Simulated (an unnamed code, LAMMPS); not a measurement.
# Glassy B2O3 (100 atoms) under strain, part 4 of 5

How stiff is glassy B2O3 (100 atoms), and how do its levels respond to strain?

unnamed code; Kohn-Sham DFT, PBE, PAW (set soft_2), plane waves.

The cell: 40 B and 60 O. The quench rate of 100 K/ps is orders of magnitude faster than experiment. The starting topology of bonds comes from the classical model. The Brillouin zone is sampled at Γ only.

So far. Step 8 (Volume +6 %): The relaxation converged after 6 steps, 1.35 eV below its start, with a largest force component of 0.043 eV/Å. Step 8 (Volume +6 %): Volume +6 %: the energy stands 0.617 eV above that of the reference, at a pressure of -2.88 GPa.

### Step 9. Volume -10 %

The relaxed cell is scaled to another volume.

input.yaml

```yaml
crystal:
  lattice:
    - [9.6362, 0.25209, 0.30437]
    - [0.25209, 10.28195, -0.11628]
    - [0.30437, -0.11628, 10.46942]
  atoms:
    [... the 100 atom lines of step 4 ...]
kpoints:
  mp_grid: { grid: [1, 1, 1] }
hamiltonian:
  xc: pbe
scf:
  occupations: { method: fixed }
output:
  forces: true
  eigenvalues: true
  stress: true
relax:
  f_tol: 0.05
  max_steps: 70
```

The run is started by

```bash
$ dft run input.yaml --threads 4 --pin off --max-ram 8192MiB --backend cpu --events-out ev --progress --plain --runs-dir out
```

Numbers of over 12 decimals in the logs are rounded to 6 here.

The program printed:

```text
[...]
Crystal: 100 atoms, lattice volume = 1035.533 Å³
Basis set: ecut = 420 eV, 20235 PW (Γ), exchange–correlation on 144×144×144 points (8 copies of the dense FFT grid, shifted against one another)
Bands: 340, of which v1, the nominal top of the filled ones, is band 240 counted from 1 (239 counted from 0)
Symmetry: 1 space group operations
[...]
k-points: 1
[...]
SCF iter   1: F=—  HF=-40359.726020 eV  |F-HF|=—  |Δ(HF+E_count)|=         —  Δρ=4.31e-3  dr2=1.50e-1  ethr=1.77e-3  ⟨swp⟩=5.0  Hψ=1188  notcnv=0  defer=96
[...]
SCF iter   5: F=—  HF=-40359.743930 eV  |F-HF|=—  |Δ(HF+E_count)|=   6.98e-5  Δρ=9.30e-5  dr2=6.72e-5  ethr=7.15e-8  ⟨swp⟩=2.0  Hψ=519  notcnv=0  defer=98
SCF iter   6: F=-40359.743943 eV  HF=-40359.743941 eV  |F-HF|=2.30e-6  |Δ(HF+E_count)|=   1.07e-5  Δρ=2.21e-5  dr2=3.91e-6  ethr=1.30e-8  ⟨swp⟩=21.0  Hψ=2336  notcnv=0
SCF 1 converged in 6 iterations: F = -40359.743943 eV  dr2 = 3.91e-6
[...]
relax step   1: F+E_penalty+E_count = -40359.74394288 eV  Δ(F+E_penalty+E_count) = +0.000e0 eV  max|allowed force component| = 1.902e0 eV/Å  Δτ_max = 0.0000 Å  (6 SCF iters, dr2 threshold 6.25e-5 eV, accepted)
[...]
relax step   2: F+E_penalty+E_count = -40363.03413797 eV  Δ(F+E_penalty+E_count) = -3.290e0 eV  max|allowed force component| = 1.289e0 eV/Å  Δτ_max = 0.1667 Å  (7 SCF iters, dr2 threshold 1.00e-4 eV, accepted)
[...]
relax step   3: F+E_penalty+E_count = -40364.32945387 eV  Δ(F+E_penalty+E_count) = -1.295e0 eV  max|allowed force component| = 5.736e-1 eV/Å  Δτ_max = 0.1933 Å  (6 SCF iters, dr2 threshold 1.00e-4 eV, accepted)
relax step   4: F+E_penalty+E_count = -40364.94565299 eV  Δ(F+E_penalty+E_count) = -6.162e-1 eV  max|allowed force component| = 3.912e-1 eV/Å  Δτ_max = 0.2000 Å  (7 SCF iters, dr2 threshold 6.51e-5 eV, accepted)
relax step   5: F+E_penalty+E_count = -40365.15677900 eV  Δ(F+E_penalty+E_count) = -2.111e-1 eV  max|allowed force component| = 2.510e-1 eV/Å  Δτ_max = 0.2000 Å  (6 SCF iters, dr2 threshold 3.03e-5 eV, accepted)
relax step   6: F+E_penalty+E_count = -40365.26157545 eV  Δ(F+E_penalty+E_count) = -1.048e-1 eV  max|allowed force component| = 1.255e-1 eV/Å  Δτ_max = 0.2000 Å  (7 SCF iters, dr2 threshold 2.59e-5 eV, accepted)
relax step   7: F+E_penalty+E_count = -40365.30450746 eV  Δ(F+E_penalty+E_count) = -4.293e-2 eV  max|allowed force component| = 1.109e-1 eV/Å  Δτ_max = 0.2000 Å  (7 SCF iters, dr2 threshold 3.94e-6 eV, accepted)
relax step   8: F+E_penalty+E_count = -40365.30980533 eV  Δ(F+E_penalty+E_count) = -5.298e-3 eV  max|allowed force component| = 1.193e-1 eV/Å  Δτ_max = 0.1780 Å  (7 SCF iters, dr2 threshold 3.07e-6 eV, accepted)
relax step   9: F+E_penalty+E_count = -40365.30787069 eV  Δ(F+E_penalty+E_count) = +1.935e-3 eV  max|allowed force component| = 3.040e-1 eV/Å  Δτ_max = 0.1926 Å  (6 SCF iters, dr2 threshold 1.11e-5 eV, rejected (line search))
relax step  10: F+E_penalty+E_count = -40365.32278477 eV  Δ(F+E_penalty+E_count) = -1.298e-2 eV  max|allowed force component| = 3.085e-2 eV/Å  Δτ_max = 0.0963 Å  (8 SCF iters, accepted)
relax step  11: F+E_penalty+E_count = -40365.32371395 eV  Δ(F+E_penalty+E_count) = -9.292e-4 eV  max|allowed force component| = 6.165e-2 eV/Å  Δτ_max = 0.0502 Å  (8 SCF iters, accepted)
relax step  12: F+E_penalty+E_count = -40365.32455837 eV  Δ(F+E_penalty+E_count) = -8.444e-4 eV  max|allowed force component| = 6.730e-2 eV/Å  Δτ_max = 0.0186 Å  (7 SCF iters, accepted)
relax step  13: F+E_penalty+E_count = -40365.34037682 eV  Δ(F+E_penalty+E_count) = -1.582e-2 eV  max|allowed force component| = 9.989e-2 eV/Å  Δτ_max = 0.2000 Å  (7 SCF iters, dr2 threshold 4.53e-6 eV, accepted)
relax step  14: F+E_penalty+E_count = -40365.34887173 eV  Δ(F+E_penalty+E_count) = -8.495e-3 eV  max|allowed force component| = 1.059e-1 eV/Å  Δτ_max = 0.0491 Å  (6 SCF iters, dr2 threshold 9.98e-6 eV, accepted)
relax step  15: F+E_penalty+E_count = -40365.39408691 eV  Δ(F+E_penalty+E_count) = -4.522e-2 eV  max|allowed force component| = 1.367e-1 eV/Å  Δτ_max = 0.2000 Å  (7 SCF iters, dr2 threshold 1.12e-5 eV, accepted)
relax step  16: F+E_penalty+E_count = -40365.39733054 eV  Δ(F+E_penalty+E_count) = -3.244e-3 eV  max|allowed force component| = 4.777e-1 eV/Å  Δτ_max = 0.1955 Å  (7 SCF iters, dr2 threshold 1.87e-5 eV, accepted)
relax step  17: F+E_penalty+E_count = -40365.48494677 eV  Δ(F+E_penalty+E_count) = -8.762e-2 eV  max|allowed force component| = 1.030e-1 eV/Å  Δτ_max = 0.2000 Å  (6 SCF iters, dr2 threshold 1.00e-4 eV, accepted)
relax step  18: F+E_penalty+E_count = -40365.49822051 eV  Δ(F+E_penalty+E_count) = -1.327e-2 eV  max|allowed force component| = 5.747e-2 eV/Å  Δτ_max = 0.0729 Å  (8 SCF iters, accepted)
[...]
relax step  19: F+E_penalty+E_count = -40365.50074182 eV  Δ(F+E_penalty+E_count) = -2.521e-3 eV  max|allowed force component| = 2.169e-2 eV/Å  Δτ_max = 0.0856 Å  (7 SCF iters, accepted)
SCF converged after 7 iterations
Free energy (F): -40365.500742 eV
[...]
Internal energy: -40365.500742 eV  (E = F + TS)
E sigma→0 (E₀):  -40365.500742 eV
Fermi energy:    2.144401 eV
[...]
Σ components = -40365.500742   (vs F -40365.500742, Δ=0.00e0)
--- Forces (eV/Å), atoms counted from 1 ---
  atom   1  B     -0.00802989    -0.00713793     0.01590255
  atom   2  B     -0.00602203    -0.00860513     0.01061490
  atom   3  B     -0.00093198     0.00681011    -0.00117211
  atom   4  B      0.00821468    -0.01266727    -0.00384117
[...]
atom 100  O     -0.01100457    -0.00714917    -0.00508647
  max |Σ_I F_I| component: 7.71e-5 eV/Å
--- Stress (GPa, compression-positive) ---
        3.903073       0.104577       0.710509
        0.104579       4.399362      -0.503262
        0.710526      -0.503296       3.678400
  P = ⅓ Tr σ = 3.9936 GPa (39.936 kbar)
--- Band table (eV) ---
[...]
--- Relaxed structure (19 steps of the walk, 18 accepted, 0 SCFs on fresh bases) ---
  F+E_penalty+E_count = -40365.50074182 eV   max|allowed force component| = 2.169e-2 eV/Å
  atoms:
    - { symbol: B, position: [0.589263, 0.443097, 0.664939] }
    - { symbol: B, position: [0.369231, 0.426261, 0.808455] }
    - { symbol: B, position: [0.293075, 0.907389, 0.784453] }
    - { symbol: B, position: [0.249062, 0.663443, 0.793871] }
[...]
- { symbol: O, position: [0.989335, 0.503193, 0.127708] }
```

Elapsed: 4.1 min, on 4 threads of Arm Neoverse V1, shared host; peak memory 1.3 GiB; 15 min of CPU time.

The relaxation converged after 19 steps, 5.76 eV below its start, with a largest force component of 0.022 eV/Å.

Volume -10 %: the energy stands 1.36 eV above that of the reference, at a pressure of 3.99 GPa.

### Step 10. Stretched by 1 % along x

The relaxed cell is strained along x alone, which gives the stiffness along x and its coupling to y and z.

input.yaml, the sections that differ from step 9:

```yaml
crystal:
  lattice:
    - [10.08045, 0.2611, 0.31525]
    - [0.26371, 10.64947, -0.12044]
    - [0.3184, -0.12044, 10.84364]
  atoms:
    [... the 100 atom lines of step 4 ...]
# kpoints, hamiltonian, scf, output, relax: as in step 9
```

The program printed:

```text
[...]
Crystal: 100 atoms, lattice volume = 1162.099 Å³
Basis set: ecut = 420 eV, 22679 PW (Γ), exchange–correlation on 144×144×150 points (8 copies of the dense FFT grid, shifted against one another)
Bands: 340, of which v1, the nominal top of the filled ones, is band 240 counted from 1 (239 counted from 0)
Symmetry: 1 space group operations
[...]
k-points: 1
[...]
SCF iter   1: F=—  HF=-40366.741915 eV  |F-HF|=—  |Δ(HF+E_count)|=         —  Δρ=3.57e-3  dr2=1.24e-1  ethr=1.77e-3  ⟨swp⟩=5.0  Hψ=1172  notcnv=0  defer=96
[...]
SCF iter   5: F=—  HF=-40366.760278 eV  |F-HF|=—  |Δ(HF+E_count)|=   4.81e-5  Δρ=9.43e-5  dr2=8.15e-5  ethr=7.93e-8  ⟨swp⟩=2.0  Hψ=520  notcnv=0  defer=98
SCF iter   6: F=-40366.760286 eV  HF=-40366.760285 eV  |F-HF|=1.70e-6  |Δ(HF+E_count)|=   6.63e-6  Δρ=2.42e-5  dr2=5.46e-6  ethr=1.30e-8  ⟨swp⟩=19.0  Hψ=2379  notcnv=0
SCF 1 converged in 6 iterations: F = -40366.760286 eV  dr2 = 5.46e-6
[...]
relax step   1: F+E_penalty+E_count = -40366.76028636 eV  Δ(F+E_penalty+E_count) = +0.000e0 eV  max|allowed force component| = 4.255e-1 eV/Å  Δτ_max = 0.0000 Å  (6 SCF iters, dr2 threshold 6.25e-5 eV, accepted)
[...]
relax step   2: F+E_penalty+E_count = -40366.81088327 eV  Δ(F+E_penalty+E_count) = -5.060e-2 eV  max|allowed force component| = 1.983e-1 eV/Å  Δτ_max = 0.0264 Å  (6 SCF iters, dr2 threshold 1.13e-5 eV, accepted)
[...]
relax step   3: F+E_penalty+E_count = -40366.80601930 eV  Δ(F+E_penalty+E_count) = +4.864e-3 eV  max|allowed force component| = 3.439e-1 eV/Å  Δτ_max = 0.2000 Å  (9 SCF iters, rejected (line search))
relax step   4: F+E_penalty+E_count = -40366.83372223 eV  Δ(F+E_penalty+E_count) = -2.284e-2 eV  max|allowed force component| = 9.813e-2 eV/Å  Δτ_max = 0.0783 Å  (9 SCF iters, accepted)
[...]
relax step   5: F+E_penalty+E_count = -40366.83589767 eV  Δ(F+E_penalty+E_count) = -2.175e-3 eV  max|allowed force component| = 2.540e-2 eV/Å  Δτ_max = 0.0474 Å  (8 SCF iters, accepted)
SCF converged after 8 iterations
Free energy (F): -40366.835898 eV
[...]
Internal energy: -40366.835898 eV  (E = F + TS)
E sigma→0 (E₀):  -40366.835898 eV
Fermi energy:    0.915613 eV
[...]
Σ components = -40366.835898   (vs F -40366.835898, Δ=0.00e0)
--- Forces (eV/Å), atoms counted from 1 ---
  atom   1  B      0.00875077    -0.00518108    -0.01124077
  atom   2  B      0.00547915    -0.00919638    -0.00949367
  atom   3  B     -0.00232609     0.02248317    -0.00369114
  atom   4  B     -0.00479907     0.00882127     0.00587447
[...]
atom 100  O     -0.02054122     0.00566897    -0.00334098
  max |Σ_I F_I| component: 2.20e-5 eV/Å
--- Stress (GPa, compression-positive) ---
       -0.772464      -0.007781       0.002956
       -0.007776      -0.455126       0.053952
        0.002972       0.053947      -0.337072
  P = ⅓ Tr σ = -0.5216 GPa (-5.216 kbar)
--- Band table (eV) ---
[...]
--- Relaxed structure (5 steps of the walk, 4 accepted, 0 SCFs on fresh bases) ---
  F+E_penalty+E_count = -40366.83589767 eV   max|allowed force component| = 2.540e-2 eV/Å
  atoms:
    - { symbol: B, position: [0.557643, 0.443038, 0.674573] }
    - { symbol: B, position: [0.348226, 0.438728, 0.811079] }
    - { symbol: B, position: [0.299043, 0.909761, 0.764632] }
    - { symbol: B, position: [0.252580, 0.674628, 0.783837] }
[...]
- { symbol: O, position: [0.990871, 0.510254, 0.128321] }
```

It took 74 s on 4 threads; peak memory 1.4 GiB.

The relaxation converged after 5 steps, 0.0756 eV below its start, with a largest force component of 0.025 eV/Å.

Stretched by 1 % along x: the energy stands 0.0294 eV above that of the reference, at a pressure of -0.522 GPa.

[end of part 4 of 5]

[Logs are printed without paths, hosts, clocks, repeated set-up lines and the standing remarks that a program may print on its own settings, such as how far it seeks lower states.]

[Hosts, paths, dates, database ids (printed as entryN), source tags and the programs' standing remarks are cut or masked in the printed files.]
